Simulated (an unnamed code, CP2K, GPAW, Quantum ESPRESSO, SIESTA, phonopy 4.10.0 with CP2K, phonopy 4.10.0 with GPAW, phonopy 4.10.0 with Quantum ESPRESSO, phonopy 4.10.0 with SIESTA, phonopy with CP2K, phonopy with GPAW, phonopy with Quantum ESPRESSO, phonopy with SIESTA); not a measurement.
**SiPb (P6_3/mmc): modes at Γ in several programs**

Wanted: relaxed cell and Γ modes of SiPb (P6_3/mmc), from more than one program.

Calculated with Quantum ESPRESSO 7.5; DFT LDA, plane waves, GBRV ultrasoft pseudopotentials (first level).

The structure was built from a prototype and need not be the compound's stable phase.

### 1. The starting structure

It takes space group P6_3/mmc (No. 194, hexagonal). The conventional cell has a = 4.342 Å, b = 4.342 Å, c = 6.268 Å, α = 90.00°, β = 90.00°, γ = 120.00°. Nearest to Pb lie 3 Si at 2.51 Å. Si has 3 Pb at 2.51 Å nearest. Farther neighbours are not listed.

### 2. A probe with smearing

A cheap run with smearing and empty bands tells whether the crystal has a gap, which sets the smearing width and the k meshes later on.

This step: DFT LDA, scalar-relativistic, plane waves, PAW; PAW set soft_1 (unnamed code).

input.yaml

```yaml
crystal:
  lattice:
    - [4.34225, 0.0, 0.0]
    - [-2.17113, 3.7605, 0.0]
    - [0.0, 0.0, 6.2675]
  atoms:
    - { symbol: Pb, position: [0.333333, 0.666667, 0.25] }
    - { symbol: Pb, position: [0.666667, 0.333333, 0.75] }
    - { symbol: Si, position: [0.666667, 0.333333, 0.25] }
    - { symbol: Si, position: [0.333333, 0.666667, 0.75] }
kpoints:
  mp_grid: { grid: [6, 6, 4] }
hamiltonian:
  xc: lda
  pseudopotentials: { kind: paw, paw: { folder: soft_1 }, xc_functional: pbe }
scf:
  occupations: { method: gaussian, width: 0.1 }
output:
  forces: true
  stress: true
  eigenvalues: true
```

Command:

```console
dft run input.yaml --threads 4 --pin off --max-ram 9216MiB --backend cpu --events-out ev --progress --plain --runs-dir out
```

The runs that follow: the level's own cell, Quantum ESPRESSO LDA; forces on displaced atoms, Quantum ESPRESSO LDA (own cell); from forces to phonons, Quantum ESPRESSO LDA (own cell); forces on displaced atoms, GPAW LDA; force constants by phonopy, GPAW LDA; side by side: Quantum ESPRESSO LDA GBRV ultrasoft 40 (own cell) and GPAW LDA 500; the level's own cell, SIESTA LDA DZP; displaced cells, SIESTA LDA DZP (own cell); from forces to phonons, SIESTA LDA DZP (own cell); side by side: Quantum ESPRESSO LDA GBRV ultrasoft 40 (own cell) and SIESTA LDA DZP (own cell); displaced cells, CP2K GFN1-xTB; from forces to phonons, CP2K GFN1-xTB; side by side: Quantum ESPRESSO LDA GBRV ultrasoft 40 (own cell) and CP2K GFN1-xTB; all levels side by side. Settings of the main run: X LDA, P GBRV ultrasoft, cutoff 40 Ry, smearing width 0.00735 Ry, 12×12×8 k-mesh, own relaxed cell on, 1×1×1 supercell, displacement 0.02 Å, n displaced cells 2.

**Question.** What will these runs give for the highest and lowest optical mode, Quantum ESPRESSO LDA GBRV ultrasoft 40 (own cell); and highest and lowest optical mode, GPAW LDA 500?

With Quantum ESPRESSO LDA the optical modes of SiPb at the zone centre run from 32 to 255 cm⁻¹, so it is stable at Γ. In the first level's cell, GPAW LDA 500 misses Quantum ESPRESSO LDA GBRV ultrasoft 40 by 0.45 %, and CP2K GFN1-xTB, the farthest, misses it by 34 % of its highest frequency (root mean square). Each in its own relaxed cell, SIESTA LDA DZP misses Quantum ESPRESSO LDA GBRV ultrasoft 40 by 2.2 % of its highest frequency (root mean square).

| Property | Result |
| --- | --- |
| highest and lowest optical mode, Quantum ESPRESSO LDA GBRV ultrasoft 40 (own cell) | 255 and 32 cm⁻¹ |
| highest and lowest optical mode, GPAW LDA 500 | 255 and 34 cm⁻¹ |
| highest and lowest optical mode, SIESTA LDA DZP (own cell) | 261 and 39 cm⁻¹ |
| highest and lowest optical mode, CP2K GFN1-xTB | 374 and -83 cm⁻¹ |
| highest optical zone-centre mode (no LO-TO term) (first level) | 254.9 cm⁻¹ |

Of the further levels GPAW LDA 500 and SIESTA LDA DZP (own cell) stand closest, 1.9 % apart by the same measure. Imaginary modes count as negative numbers here; near zero a small change of the force constants moves a frequency far, so these shares overstate differences in soft modes and another measure could rank the levels otherwise. Where modes are paired by rank, a crossing of modes can hide larger changes than these shares show. Only CP2K GFN1-xTB has imaginary modes at the zone centre. Fitted and semiempirical models are trusted only near the systems that they were fitted to. These are harmonic frequencies at zero temperature: anharmonic shifts and linewidths and thermal expansion are left out. Spin-orbit coupling is left out, which can matter for the heavy elements here. In a metal the frequencies hang on the k mesh and the smearing, most of all near Kohn anomalies. The unnamed code's run uses PAW files made for PBE under another functional. The structure is a hypothetical one, built on a prototype. The electrons are smeared by 0.0999611 and 0.1 eV in the forces, which acts like an electron temperature; in a metal or semimetal, modes can move by several per cent with it and with the k mesh.

Measured cost (SiPb, 4 atoms), on shared hosts:

| program | run | level | k-mesh | cutoff | basis | supercell | hardware | wall time |
| --- | --- | --- | --- | --- | --- | --- | --- | --- |
| unnamed code | SCF | LDA | 6×6×4 | 420 eV | – | – | 4 threads of Arm Neoverse V1 | 1 s |

[Host names and launcher messages were left out of these logs when they were recorded.]

[Logs are printed without paths, hosts, clocks, repeated set-up lines and the standing remarks that a program may print on its own settings, such as how far it seeks lower states.]

[Hosts, paths, dates, database ids (printed as entryN), source tags and the programs' standing remarks are cut or masked in the printed files.]
